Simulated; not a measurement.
**Simulated STM of Pt(100)-(2x1)-Se, hollow site**

Wanted: filled- and empty-state images of Pt(100)-(2x1)-Se, hollow site.

Main program and level: unnamed code; plane-wave DFT, PBE-D3(BJ), built-in PAW, in the first sound run; inputs show where later runs differ.

## (1) Set-up

The cell holds 9 atoms: 8 Pt and 1 Se. Cell: a = 5.544 Å, b = 2.772 Å, c = 24.605 Å, α = 90.0°, β = 90.0°, γ = 90.0°. Vacuum lies along c.

## (2) Relaxation

The structure is relaxed first, because levels and dipoles at a surface follow the positions of the outer atoms.

Contents of input.yaml:

```yaml
crystal:
  lattice:
    - [5.5437171645, 0.0, 0.0]
    - [0.0, 2.7718585823, 0.0]
    - [0.0, 0.0, 24.6045706712]
  atoms:
    - { symbol: Pt, position: [0.25, 0.5, 0.3454642681] }
    - { symbol: Pt, position: [0.75, 0.5, 0.3454642681] }
    - { symbol: Pt, position: [0.0, 0.0, 0.4251242641] }
    - { symbol: Pt, position: [0.5, 0.0, 0.4251242641] }
    - { symbol: Pt, position: [0.25, 0.5, 0.50478426] }
    - { symbol: Pt, position: [0.75, 0.5, 0.50478426] }
    - { symbol: Pt, position: [0.0, 0.0, 0.584444256] }
    - { symbol: Pt, position: [0.5, 0.0, 0.584444256] }
    - { symbol: Se, position: [0.25, 0.5, 0.6545357319] }
kpoints:
  mp_grid: { grid: [5, 10, 1] }
hamiltonian:
  xc: pbe
  dispersion: d3bj
scf:
  occupations: { method: fermi_dirac, width: 0.1 }
  convergence: { dr2_threshold: 1.0e-08 }
efield:
  axis: 3
  dipole_correction: true
  ramp_position: 0.97
  ramp_width: 0.06
relax:
  f_tol: 0.015
  max_steps: 90
  constraints: [{ sites: [0, 1, 2, 3] }]
output:
  write_potential: true
  write_density: true
  volumetric_format: npy
```

The run is started by

```
$ dft run input.yaml --threads 4 --pin off --max-ram 6144MiB --backend cpu --events-out ev --progress --plain --runs-dir out
```

Numbers of over 12 decimals in the logs are rounded to 6 here.

Log:

```text
Engine: dft, aarch64-unknown-linux-gnu
Pseudopotentials: kind: paw
Pseudopotential: Pt, paw, valence charge 18, recommended cutoff 420 eV (normal), Pt.paw
Pseudopotential: Se, paw, valence charge 16, recommended cutoff 420 eV (normal), Se.paw
Functional definition: PBE
  parameter kappa = 0.804
  parameter beta = 0.066725
  exchange = pbe_x(kappa = kappa, mu = beta*pi^2/3)
  correlation = pbe_c(beta = beta)
Crystal: 9 atoms, lattice volume = 378.084 Å³
Basis set: ecut = 420 eV, 7449 PW (Γ), exchange–correlation on 80×40×360 points (8 copies of the dense FFT grid, shifted against one another)
Bands: 96, of which v1, the nominal top of the filled ones, is band 80 counted from 1 (79 counted from 0)
Symmetry: 4 space group operations
Space group: Pmm2 (ITA 25), of the structure as read, at distance tolerance 7.2e-5 Å
k-points: 18 of 50
Non-local potential: Pt, projectors of the file, l = 0: 3, l = 1: 2, l = 2: 2, l = 3: 1
Non-local potential: Se, projectors of the file, l = 0: 2, l = 1: 2, l = 2: 3, l = 3: 1
PAW form: soft (Blöchl's): semilocal exchange-correlation on the pseudo side does not see the compensation charge
PAW one-centre angular grid: Pt, 590 points (default); XC on 64 Gauss nodes
PAW one-centre angular grid: Se, 590 points (default); XC on 64 Gauss nodes
Initial density: superposition of atomic densities (neutral atoms: chi_scale 0, normalization atom), corrected by the library's trained network
Initial wavefunctions: pseudopotential atomic-orbital guess
Functional: x = pbe(κ = 0.804, μ = 0.219515), c = pbe(β = 0.066725)
SCF iter   1: F=—  HF=-105656.106073 eV  |F-HF|=—  |Δ(HF+E_count)|=         —  Δρ=9.96e-3  dr2=5.15e0  ethr=1.77e-3  p=0.084 e·Å  D=4.02e-2 V/Å  ΔV_dip=-0.99 eV  dr2_dipole=1.54e0  V_vac-E_F(+/−)=4.12/5.11 eV  ⟨swp⟩=7.7  Hψ=7255  notcnv=0  defer=41
efield: sawtooth ramp at fractional position 0.9700 (set: `efield.ramp_position`, or a place that a band, a saddle search or an elastic batch's reference lends), width 0.0600; the density the first Hamiltonian is built on has a dipole p = 0.084 e·Å; the dipole correction subtracts the counter field D = 4.02e-2 V/Å, which shifts the + side's vacuum level by -0.99 eV against the − side's; the planar-averaged density in the ramp window peaks in size at 8.9e-6 e/Å³
preconditioner: auto → LDOS  [metal: Δε(μ)=0.023 eV  Ē_g=7.432 eV  σ=0.100 eV  W_gap=0.06  n_scr=72 (ndim 8)  ℏωp=17.7 eV  f_vac=0.582  D(μ)=13.67/eV (n_scr^D=102)  β→1.0]
SCF iter   2: F=—  HF=-105656.031836 eV  |F-HF|=—  |Δ(HF+E_count)|=   7.42e-2  Δρ=3.97e-3  dr2=1.67e-1  ethr=1.77e-3  p=0.113 e·Å  D=5.43e-2 V/Å  ΔV_dip=-1.34 eV  dr2_dipole=1.85e-2  V_vac-E_F(+/−)=4.34/5.68 eV  ⟨swp⟩=2.1  Hψ=2147  notcnv=0  defer=58
SCF iter   3: F=—  HF=-105656.033778 eV  |F-HF|=—  |Δ(HF+E_count)|=   1.94e-3  Δρ=2.19e-3  dr2=9.06e-2  ethr=1.04e-4  p=0.102 e·Å  D=4.89e-2 V/Å  ΔV_dip=-1.20 eV  dr2_dipole=4.74e-3  V_vac-E_F(+/−)=4.33/5.53 eV  ⟨swp⟩=2.3  Hψ=2928  notcnv=0  defer=60
SCF iter   4: F=—  HF=-105656.022323 eV  |F-HF|=—  |Δ(HF+E_count)|=   1.15e-2  Δρ=6.98e-4  dr2=4.79e-3  ethr=5.67e-5  p=0.109 e·Å  D=5.22e-2 V/Å  ΔV_dip=-1.29 eV  dr2_dipole=5.85e-6  V_vac-E_F(+/−)=4.36/5.64 eV  ⟨swp⟩=2.0  Hψ=2562  notcnv=0  defer=60
SCF iter   5: F=—  HF=-105656.021938 eV  |F-HF|=—  |Δ(HF+E_count)|=   3.85e-4  Δρ=3.15e-4  dr2=1.48e-3  ethr=2.99e-6  p=0.109 e·Å  D=5.23e-2 V/Å  ΔV_dip=-1.29 eV  dr2_dipole=1.93e-5  V_vac-E_F(+/−)=4.36/5.64 eV  ⟨swp⟩=2.7  Hψ=2773  notcnv=0  defer=60
SCF iter   6: F=—  HF=-105656.021920 eV  |F-HF|=—  |Δ(HF+E_count)|=   1.78e-5  Δρ=1.48e-4  dr2=4.07e-4  ethr=9.28e-7  p=0.109 e·Å  D=5.23e-2 V/Å  ΔV_dip=-1.29 eV  dr2_dipole=1.83e-7  V_vac-E_F(+/−)=4.36/5.64 eV  ⟨swp⟩=1.4  Hψ=1774  notcnv=0  defer=60
SCF iter   7: F=—  HF=-105656.021908 eV  |F-HF|=—  |Δ(HF+E_count)|=   1.27e-5  Δρ=5.90e-5  dr2=3.36e-5  ethr=2.54e-7  p=0.110 e·Å  D=5.24e-2 V/Å  ΔV_dip=-1.29 eV  dr2_dipole=2.49e-8  V_vac-E_F(+/−)=4.36/5.65 eV  ⟨swp⟩=1.2  Hψ=1692  notcnv=0  defer=60
SCF iter   8: F=—  HF=-105656.021920 eV  |F-HF|=—  |Δ(HF+E_count)|=   1.23e-5  Δρ=2.39e-5  dr2=8.62e-6  ethr=2.10e-8  p=0.110 e·Å  D=5.25e-2 V/Å  ΔV_dip=-1.29 eV  dr2_dipole=2.86e-7  V_vac-E_F(+/−)=4.36/5.65 eV  ⟨swp⟩=2.1  Hψ=2443  notcnv=0  defer=60
SCF iter   9: F=—  HF=-105656.021535 eV  |F-HF|=—  |Δ(HF+E_count)|=   3.85e-4  Δρ=1.09e-5  dr2=1.32e-6  ethr=5.39e-9  p=0.110 e·Å  D=5.25e-2 V/Å  ΔV_dip=-1.29 eV  dr2_dipole=1.12e-8  V_vac-E_F(+/−)=4.36/5.65 eV  ⟨swp⟩=2.1  Hψ=2390  notcnv=0  defer=59
SCF iter  10: F=—  HF=-105656.021535 eV  |F-HF|=—  |Δ(HF+E_count)|=   2.66e-7  Δρ=5.62e-6  dr2=2.99e-7  ethr=8.24e-10  p=0.110 e·Å  D=5.24e-2 V/Å  ΔV_dip=-1.29 eV  dr2_dipole=1.46e-9  V_vac-E_F(+/−)=4.36/5.65 eV  ⟨swp⟩=2.0  Hψ=2433  notcnv=0  defer=59
SCF iter  11: F=—  HF=-105656.021535 eV  |F-HF|=—  |Δ(HF+E_count)|=   8.16e-8  Δρ=2.80e-6  dr2=9.36e-8  ethr=1.87e-10  p=0.110 e·Å  D=5.24e-2 V/Å  ΔV_dip=-1.29 eV  dr2_dipole=1.74e-10  V_vac-E_F(+/−)=4.36/5.65 eV  ⟨swp⟩=2.1  Hψ=2428  notcnv=0  defer=59
SCF iter  12: F=—  HF=-105656.021535 eV  |F-HF|=—  |Δ(HF+E_count)|=   3.86e-8  Δρ=1.21e-6  dr2=1.67e-8  ethr=5.85e-11  p=0.110 e·Å  D=5.24e-2 V/Å  ΔV_dip=-1.29 eV  dr2_dipole=3.29e-10  V_vac-E_F(+/−)=4.36/5.65 eV  ⟨swp⟩=2.2  Hψ=2472  notcnv=0  defer=59
SCF iter  13: F=-105656.021535 eV  HF=-105656.021535 eV  |F-HF|=5.98e-9  |Δ(HF+E_count)|=   1.11e-8  Δρ=5.47e-7  dr2=2.94e-9  ethr=6.25e-12  p=0.110 e·Å  D=5.24e-2 V/Å  ΔV_dip=-1.29 eV  dr2_dipole=4.96e-12  V_vac-E_F(+/−)=4.36/5.65 eV  ⟨swp⟩=9.7  Hψ=11295  notcnv=0
SCF 1 converged in 13 iterations: F = -105656.021535 eV  dr2 = 2.94e-9
  greatest PAW one-centre occupation: 1.000 electrons in one spin orbital (limit 2), on the Pt atom at site 5 (counted from 0), in its partial waves of l = 0
relax step   1: F+E_penalty+E_count = -105656.02153496 eV  Δ(F+E_penalty+E_count) = +0.000e0 eV  max|allowed force component| = 8.376e-1 eV/Å  Δτ_max = 0.0000 Å  (13 SCF iters, accepted)
Initial density: handed on by an earlier stage of this run
Initial wavefunctions: those handed on with the density
iter 1 solved again at ethr=1.09e-4 eV; its pass at ethr=3.10e-3 eV (dr2=1.74e-1 eV) is discarded
SCF iter   1: F=—  HF=-105656.129399 eV  |F-HF|=—  |Δ(HF+E_count)|=         —  Δρ=9.71e-3  dr2=1.81e-1  ethr=1.09e-4  p=0.110 e·Å  D=5.24e-2 V/Å  ΔV_dip=-1.29 eV  dr2_dipole=4.23e-3  V_vac-E_F(+/−)=4.37/5.66 eV  ⟨swp⟩=1.6  Hψ=6812  notcnv=0  defer=45
[...]
SCF iter  10: F=—  HF=-105656.153478 eV  |F-HF|=—  |Δ(HF+E_count)|=   1.25e-7  Δρ=2.23e-6  dr2=5.87e-8  ethr=1.08e-10  p=0.115 e·Å  D=5.50e-2 V/Å  ΔV_dip=-1.35 eV  dr2_dipole=7.83e-10  V_vac-E_F(+/−)=4.30/5.65 eV  ⟨swp⟩=1.9  Hψ=2178  notcnv=0  defer=58
SCF iter  11: F=-105656.153479 eV  HF=-105656.153479 eV  |F-HF|=1.39e-8  |Δ(HF+E_count)|=   4.34e-8  Δρ=9.20e-7  dr2=7.78e-9  ethr=6.25e-12  p=0.115 e·Å  D=5.50e-2 V/Å  ΔV_dip=-1.35 eV  dr2_dipole=6.93e-11  V_vac-E_F(+/−)=4.30/5.65 eV  ⟨swp⟩=8.3  Hψ=11729  notcnv=0
SCF 3 converged in 11 iterations: F = -105656.153479 eV  dr2 = 7.78e-9
relax step   3: F+E_penalty+E_count = -105656.15347852 eV  Δ(F+E_penalty+E_count) = -4.806e-2 eV  max|allowed force component| = 3.958e-1 eV/Å  Δτ_max = 0.1203 Å  (11 SCF iters, accepted)
[...]
relax step   4: F+E_penalty+E_count = -105656.16460713 eV  Δ(F+E_penalty+E_count) = -1.113e-2 eV  max|allowed force component| = 4.543e-2 eV/Å  Δτ_max = 0.0682 Å  (11 SCF iters, accepted)
SCF iter   1: F=—  HF=-105656.165303 eV  |F-HF|=—  |Δ(HF+E_count)|=         —  Δρ=3.16e-4  dr2=8.38e-4  ethr=6.16e-6  p=0.114 e·Å  D=5.47e-2 V/Å  ΔV_dip=-1.35 eV  dr2_dipole=2.22e-4  V_vac-E_F(+/−)=4.30/5.65 eV  ⟨swp⟩=2.1  Hψ=3143  notcnv=0  defer=61
efield: sawtooth ramp at fractional position 0.9700 (set: `efield.ramp_position`, or a place that a band, a saddle search or an elastic batch's reference lends), width 0.0600; the density the first Hamiltonian is built on has a dipole p = 0.114 e·Å; the dipole correction subtracts the counter field D = 5.47e-2 V/Å, which shifts the + side's vacuum level by -1.35 eV against the − side's; the planar-averaged density in the ramp window peaks in size at 5.1e-6 e/Å³
preconditioner: auto → LDOS  [metal: Δε(μ)=0.011 eV  Ē_g=7.551 eV  σ=0.100 eV  W_gap=0.03  n_scr=72 (ndim 8)  ℏωp=17.7 eV  f_vac=0.582  D(μ)=13.27/eV (n_scr^D=88)  β→1.0]
SCF iter   2: F=—  HF=-105656.165287 eV  |F-HF|=—  |Δ(HF+E_count)|=   1.60e-5  Δρ=7.96e-5  dr2=7.27e-5  ethr=5.23e-7  p=0.114 e·Å  D=5.46e-2 V/Å  ΔV_dip=-1.34 eV  dr2_dipole=1.34e-5  V_vac-E_F(+/−)=4.31/5.65 eV  ⟨swp⟩=2.0  Hψ=2605  notcnv=0  defer=61
SCF iter   3: F=—  HF=-105656.165294 eV  |F-HF|=—  |Δ(HF+E_count)|=   7.35e-6  Δρ=7.48e-5  dr2=6.48e-5  ethr=4.54e-8  p=0.114 e·Å  D=5.47e-2 V/Å  ΔV_dip=-1.35 eV  dr2_dipole=4.54e-7  V_vac-E_F(+/−)=4.31/5.65 eV  ⟨swp⟩=3.0  Hψ=3483  notcnv=0  defer=61
SCF iter   4: F=—  HF=-105656.165256 eV  |F-HF|=—  |Δ(HF+E_count)|=   3.79e-5  Δρ=1.23e-5  dr2=1.57e-6  ethr=4.05e-8  p=0.114 e·Å  D=5.46e-2 V/Å  ΔV_dip=-1.34 eV  dr2_dipole=7.56e-8  V_vac-E_F(+/−)=4.31/5.65 eV  ⟨swp⟩=2.1  Hψ=2538  notcnv=0  defer=61
SCF iter   5: F=—  HF=-105656.164863 eV  |F-HF|=—  |Δ(HF+E_count)|=   3.93e-4  Δρ=5.27e-6  dr2=3.32e-7  ethr=9.79e-10  p=0.114 e·Å  D=5.46e-2 V/Å  ΔV_dip=-1.34 eV  dr2_dipole=4.98e-10  V_vac-E_F(+/−)=4.31/5.65 eV  ⟨swp⟩=2.6  Hψ=2740  notcnv=0  defer=61
SCF iter   6: F=—  HF=-105656.164863 eV  |F-HF|=—  |Δ(HF+E_count)|=   1.52e-7  Δρ=2.92e-6  dr2=9.28e-8  ethr=2.07e-10  p=0.114 e·Å  D=5.46e-2 V/Å  ΔV_dip=-1.34 eV  dr2_dipole=4.92e-10  V_vac-E_F(+/−)=4.31/5.65 eV  ⟨swp⟩=2.2  Hψ=2323  notcnv=0  defer=61
SCF iter   7: F=—  HF=-105656.164863 eV  |F-HF|=—  |Δ(HF+E_count)|=   5.52e-8  Δρ=1.36e-6  dr2=2.61e-8  ethr=5.80e-11  p=0.114 e·Å  D=5.46e-2 V/Å  ΔV_dip=-1.34 eV  dr2_dipole=1.46e-9  V_vac-E_F(+/−)=4.31/5.65 eV  ⟨swp⟩=2.0  Hψ=1989  notcnv=0  defer=61
SCF iter   8: F=-105656.164863 eV  HF=-105656.164863 eV  |F-HF|=1.10e-8  |Δ(HF+E_count)|=   1.38e-8  Δρ=5.03e-7  dr2=2.45e-9  ethr=6.25e-12  p=0.114 e·Å  D=5.46e-2 V/Å  ΔV_dip=-1.34 eV  dr2_dipole=3.31e-10  V_vac-E_F(+/−)=4.31/5.65 eV  ⟨swp⟩=9.6  Hψ=10978  notcnv=0
SCF 5 converged in 8 iterations: F = -105656.164863 eV  dr2 = 2.45e-9
relax step   5: F+E_penalty+E_count = -105656.16486338 eV  Δ(F+E_penalty+E_count) = -2.562e-4 eV  max|allowed force component| = 5.469e-3 eV/Å  Δτ_max = 0.0066 Å  (8 SCF iters, accepted)
NSCF: frozen V_eff on 18 k-points
the band table was solved once a step of the walk had ended and its energy, with any forces and stress, was formed, with the checks that follow a solve (8969 applications of the Hamiltonian). They found nothing against the state; the energy, forces and stress were not computed again (output.eigenvalues in the input reference)
WARN: The output density's exchange-correlation potential varies sharply where the density is thin. Do not read a vacuum level from v_tot or v_xc, or from such a field of the output density. On a cell that repeats whose density bears no net charge and no dipole along the vacuum's axis use v_es (v_loc + v_h of the components); under efield.dipole_correction with no amplitude use v_es + v_field, which holds any externa [...]
SCF converged after 8 iterations
Free energy (F): -105656.164863 eV
Harris-Foulkes:  -105656.164863 eV  (|F-HF|=1.10e-8)
Internal energy: -105655.740729 eV  (E = F + TS)
E sigma→0 (E₀):  -105655.952796 eV
Entropy (-TS):   -0.424135 eV (-47.126 meV/atom)
Fermi energy:    4.950967 eV
Dipole field:    D = 0.054620 V/Å  (p = 0.114125 e·Å, saw-weighted, corrected)
Work function:   Φ+ = 4.3077 eV   Φ− = 5.6516 eV
Levels:          The Fermi level and band energies are counted from a zero that moves with the ramp; work functions are not
--- Per-component energies (eV) ---
  E_band       = -4105.950551
  E_kinetic    = 5219.089296
  E_local      = -269241.215585  (includes V_loc(G=0)·N_el)
  E_nonlocal   = 1008.209244
  E_hartree    = 131757.553406
  E_xc         = -2195.646375
  E_vxc        = -2516.913956  (∫ρ·V_xc dr)
  E_paw        = -77546.050173  (= ΣΔE_a)
  E_vpaw       = -2093.488921  (= ΣTr[D̂ρ^β])
  E_aug_tail   = 0.001002  (compensation charges beyond the density's cutoff)
  E_efield     = 0.003117  (sawtooth field / dipole correction)
  E_vefield    = 3.271254  (∫n·V_field dr)
  E_ewald      = 105347.268949
  E_disp       = -4.953611  (pairwise vdW)
  E_smearing   = -0.424135  (= −TS)
  E_closure    = -0.000000  (closes the sum)
  Σ components = -105656.164863   (vs F -105656.164863, Δ=0.00e0)
--- Forces (eV/Å), atoms counted from 1 ---
  atom   1  Pt     0.00000000     0.00000000    -0.08232795
  atom   2  Pt    -0.00000000     0.00000000     0.25336389
  atom   3  Pt    -0.15680295     0.00000000    -0.08492327
  atom   4  Pt     0.15680295    -0.00000000    -0.08492327
  atom   5  Pt    -0.00000000     0.00000000    -0.00033209
  atom   6  Pt     0.00000000    -0.00000000    -0.00251416
  atom   7  Pt     0.00546873    -0.00000000     0.00213633
  atom   8  Pt    -0.00546873     0.00000000     0.00213633
  atom   9  Se     0.00000000     0.00000000    -0.00261227
  max |Σ_I F_I| component: 3.55e-6 eV/Å
--- Band table (eV; the first three rows and the last of 18) ---
  k-point 0: bands = [... 76 lower, 4.4730, 4.4789, 4.6949, 4.8166, 5.0245, 5.0323, 5.0897, 5.4344, ... 12 higher]
  k-point 1: bands = [... 76 lower, 4.3754, 4.4244, 4.5636, 4.8584, 4.9732, 5.0580, 5.2940, 5.9997, ... 12 higher]
  k-point 2: bands = [... 76 lower, 4.4085, 4.6544, 4.7297, 4.7615, 5.1316, 5.1483, 5.3833, 5.7973, ... 12 higher]
  k-point 17: bands = [... 76 lower, 4.9180, 4.9617, 5.1002, 5.4165, 5.8716, 7.2158, 7.6467, 7.6513, ... 12 higher]
--- Relaxed structure (5 steps of the walk, 5 accepted, 0 SCFs on fresh bases) ---
  F+E_penalty+E_count = -105656.16486338 eV   max|allowed force component| = 5.469e-3 eV/Å
  atoms:
    - { symbol: Pt, position: [0.25, 0.500000, 0.3454642681] }
    - { symbol: Pt, position: [0.750000, 0.500000, 0.3454642681] }
    - { symbol: Pt, position: [0.0, 0.0, 0.4251242641] }
    - { symbol: Pt, position: [0.5, 0.0, 0.4251242641] }
    - { symbol: Pt, position: [0.25, 0.500000, 0.503853] }
    - { symbol: Pt, position: [0.750000, 0.500000, 0.507730] }
    - { symbol: Pt, position: [-0.00838097, 9.304746628471481e-19, 0.588554] }
    - { symbol: Pt, position: [0.508381, -9.30474662847135e-19, 0.588554] }
    - { symbol: Se, position: [0.25, 0.500000, 0.652055] }
```

Wall time 77 s (4 threads of Arm Neoverse V2, shared host); peak memory 1.3 GiB; 5.1 min of CPU time.

Step by step:

| step | energy less that of the first step (eV) | largest force component (eV/Å) |
| --- | --- | --- |
| 1 | 0.0000 | 0.8376 |
| 2 | -0.0839 | 1.0629 |
| 3 | -0.1319 | 0.3958 |
| 4 | -0.1431 | 0.0454 |
| 5 | -0.1433 | 0.0055 |

Forces are held to the 4 operations that the run works with; a distortion that breaks them can't arise in this run.

The atoms that moved most (Å):

| atom | dx | dy | dz | length |
| --- | --- | --- | --- | --- |
| Pt7 | -0.046 | 0.000 | 0.101 | 0.111 |
| Pt8 | 0.046 | 0.000 | 0.101 | 0.111 |
| Pt6 | 0.000 | 0.000 | 0.072 | 0.072 |
| Se9 | 0.000 | 0.000 | -0.061 | 0.061 |
| Pt5 | 0.000 | 0.000 | -0.023 | 0.023 |

The relaxed structure:

```cif
data_structure
_symmetry_space_group_name_H-M 'P 1'
_symmetry_Int_Tables_number 1
_cell_length_a 5.5437
_cell_length_b 2.7719
_cell_length_c 24.6046
_cell_angle_alpha 90.000
_cell_angle_beta 90.000
_cell_angle_gamma 90.000
_cell_volume 378.08
loop_
_atom_site_label
_atom_site_type_symbol
_atom_site_fract_x
_atom_site_fract_y
_atom_site_fract_z
_atom_site_occupancy
Pt1 Pt 0.25000 0.50000 0.34546 1
Pt2 Pt 0.75000 0.50000 0.34546 1
Pt3 Pt 0.00000 0.00000 0.42512 1
Pt4 Pt 0.50000 0.00000 0.42512 1
Pt5 Pt 0.25000 0.50000 0.50385 1
Pt6 Pt 0.75000 0.50000 0.50773 1
Pt7 Pt 0.99162 0.00000 0.58855 1
Pt8 Pt 0.50838 0.00000 0.58855 1
Se9 Se 0.25000 0.50000 0.65205 1
```

Numbers from this step:

```yaml
energy_at_zero_smearing: -105655.9528 eV
work_function_upper_face: 4.308 eV
work_function_lower_face: 5.652 eV
dipole_along_the_normal: 0.1141 e·Å
step_between_the_vacuum_levels: -1.344 eV
```

The relaxation took 5 steps and lowered the energy by 0.14 eV; the largest force on the free atoms ends at 0.0055 eV/Å.

The work function of the upper face is 4.31 eV.

(Continued in part 2 of 3.)

[Logs are printed without paths, hosts, clocks, repeated set-up lines and the standing remarks that a program may print on its own settings, such as how far it seeks lower states.]

[Hosts, paths, dates, database ids (printed as entryN), source tags and the programs' standing remarks are cut or masked in the printed files.]
